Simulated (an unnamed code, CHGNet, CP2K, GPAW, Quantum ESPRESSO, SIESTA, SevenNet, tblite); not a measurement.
# From one method to another: forces in random cubic perovskite-type alloy of BaTiO3 and PbTiO3 (40 atoms)

Cubic perovskite-type BaTiO3, 2 x 2 x 2 conventional cells, 4 of 8 Ba sites given to Pb at random (x = 0.500), lattice by Vegard's rule (cell 3.985, 3.985, 3.985, 90, 90, 90); not relaxed, displaced by a Gaussian of 0.02 Å. Then every atom was moved at random, 0.03 Å r.m.s. a Cartesian component.

Two calculations on one geometry. First: Kohn-Sham DFT, PBE, SSSP efficiency 1.3.0 pseudopotentials, plane waves; sssp-1.3.0-efficiency; 60/480 Ry; levels smeared at 580 K (Quantum ESPRESSO 7.5; sssp-pbe-1.3.0-efficiency, cutoffs 60/480 Ry, Γ point). Second: Kohn-Sham DFT, PBE+D3(BJ), SSSP efficiency 1.3.0 pseudopotentials, plane waves; sssp-1.3.0-efficiency; 60/480 Ry; levels smeared at 580 K (Quantum ESPRESSO 7.5; Γ point).

Cell vectors (Å):

```
7.970 0.000 0.000
0.000 7.970 0.000
0.000 0.000 7.970
```

Atom, position (Å) and force of the first calculation (eV/Å):

```
1 Pb 7.925 7.953 0.044 0.073 -0.202 -0.106
2 Ti 2.097 1.992 1.998 -0.192 -1.765 -0.034
3 O 2.041 2.022 7.907 -0.565 -0.134 0.666
4 O 0.017 1.936 2.038 -1.178 0.530 -0.067
5 O 2.028 0.043 2.047 -0.256 -0.177 -0.246
6 Pb 7.914 7.904 4.056 0.448 0.569 -0.239
7 Ti 1.958 1.984 5.974 0.893 -0.230 0.003
8 O 2.018 1.925 4.009 -0.323 0.486 -0.601
9 O 7.941 1.950 5.931 -0.312 -0.068 0.037
10 O 2.013 7.884 5.978 -0.455 -0.176 -0.075
11 Ba 0.004 4.003 7.967 -0.129 -0.220 -0.024
12 Ti 1.965 5.934 1.967 -0.395 0.355 -0.098
13 O 2.007 5.991 7.937 0.339 -0.238 1.101
14 O 7.940 5.974 1.973 0.650 0.130 0.120
15 O 2.022 4.010 1.999 -0.480 0.204 0.080
16 Pb 7.938 4.001 3.978 0.264 -0.554 0.043
17 Ti 1.896 5.945 5.941 -0.065 1.247 -0.362
18 O 2.062 5.910 3.975 -0.222 0.172 -0.324
19 O 7.931 5.960 5.993 0.768 -0.245 -0.168
20 O 1.912 3.947 5.942 0.065 0.122 0.035
21 Pb 3.995 7.936 0.013 -0.230 -0.312 -0.439
22 Ti 6.058 1.928 1.928 1.928 -1.124 -0.184
23 O 6.052 2.018 0.009 -0.530 0.060 0.679
24 O 3.948 1.975 1.949 0.113 0.249 0.214
25 O 6.013 7.957 1.982 -0.486 0.772 0.003
26 Ba 4.004 0.006 3.984 -0.390 -0.129 0.261
27 Ti 6.021 1.969 5.966 0.272 -0.443 -1.178
28 O 5.976 1.975 4.038 -0.256 0.348 -0.152
29 O 3.918 1.938 5.922 0.479 -0.073 0.309
30 O 6.060 7.933 6.051 -0.370 0.578 0.152
31 Ba 3.952 3.970 7.944 0.356 0.228 -0.336
32 Ti 5.972 5.903 2.043 -0.370 -0.756 -1.278
33 O 6.013 5.966 7.941 0.130 0.419 0.743
34 O 3.995 5.947 2.017 0.420 0.407 -0.216
35 O 5.955 3.962 1.939 -0.093 0.626 0.545
36 Ba 3.953 3.977 3.954 0.165 -0.272 0.558
37 Ti 5.968 5.945 5.930 -1.428 -0.190 0.931
38 O 6.039 6.024 4.000 0.156 0.035 -0.489
39 O 3.962 5.967 5.951 0.964 -0.128 0.136
40 O 5.931 3.976 6.026 0.240 -0.101 -0.004
```

Q: Give the forces of the second method.

Atom and force (eV/Å):

```
1 0.075 -0.202 -0.105
2 -0.193 -1.769 -0.032
3 -0.566 -0.136 0.666
4 -1.177 0.530 -0.065
5 -0.257 -0.178 -0.246
6 0.449 0.570 -0.238
7 0.888 -0.233 0.003
8 -0.326 0.486 -0.601
9 -0.312 -0.069 0.035
10 -0.457 -0.177 -0.074
11 -0.129 -0.219 -0.024
12 -0.401 0.359 -0.099
13 0.339 -0.236 1.101
14 0.650 0.131 0.121
15 -0.481 0.204 0.081
16 0.264 -0.555 0.042
17 -0.072 1.251 -0.364
18 -0.224 0.172 -0.324
19 0.768 -0.245 -0.168
20 0.063 0.123 0.034
21 -0.229 -0.313 -0.440
22 1.937 -1.129 -0.185
23 -0.530 0.059 0.679
24 0.114 0.249 0.213
25 -0.485 0.772 0.003
26 -0.390 -0.128 0.261
27 0.277 -0.446 -1.180
28 -0.255 0.349 -0.152
29 0.479 -0.074 0.310
30 -0.368 0.578 0.154
31 0.356 0.229 -0.337
32 -0.368 -0.755 -1.277
33 0.130 0.421 0.743
34 0.421 0.408 -0.216
35 -0.093 0.627 0.546
36 0.165 -0.272 0.559
37 -1.426 -0.187 0.931
38 0.158 0.035 -0.489
39 0.964 -0.128 0.136
40 0.242 -0.100 -0.005
```

The two sets differ by 1.86 meV/Å r.m.s., 0.36 % of the r.m.s. force of the Quantum ESPRESSO run. The electronic-structure runs sample only Γ, in a cell whose shortest periodic width is 8 Å.

Measured cost of the runs behind these results (Quantum ESPRESSO's pw.x, SCF, BaTi2PbO6, 40 atoms, k-mesh 1×1×1), all on 2 MPI ranks of Arm Neoverse V2, shared host:

| level | wall time |
| --- | --- |
| PBE | 2.6 min |
| PBE+D3(BJ) | 2.6 min |

[Logs are printed without paths, hosts, clocks, repeated set-up lines and the standing remarks that a program may print on its own settings, such as how far it seeks lower states.]

[Hosts, paths, dates, database ids (printed as entryN), source tags and the programs' standing remarks are cut or masked in the printed files.]
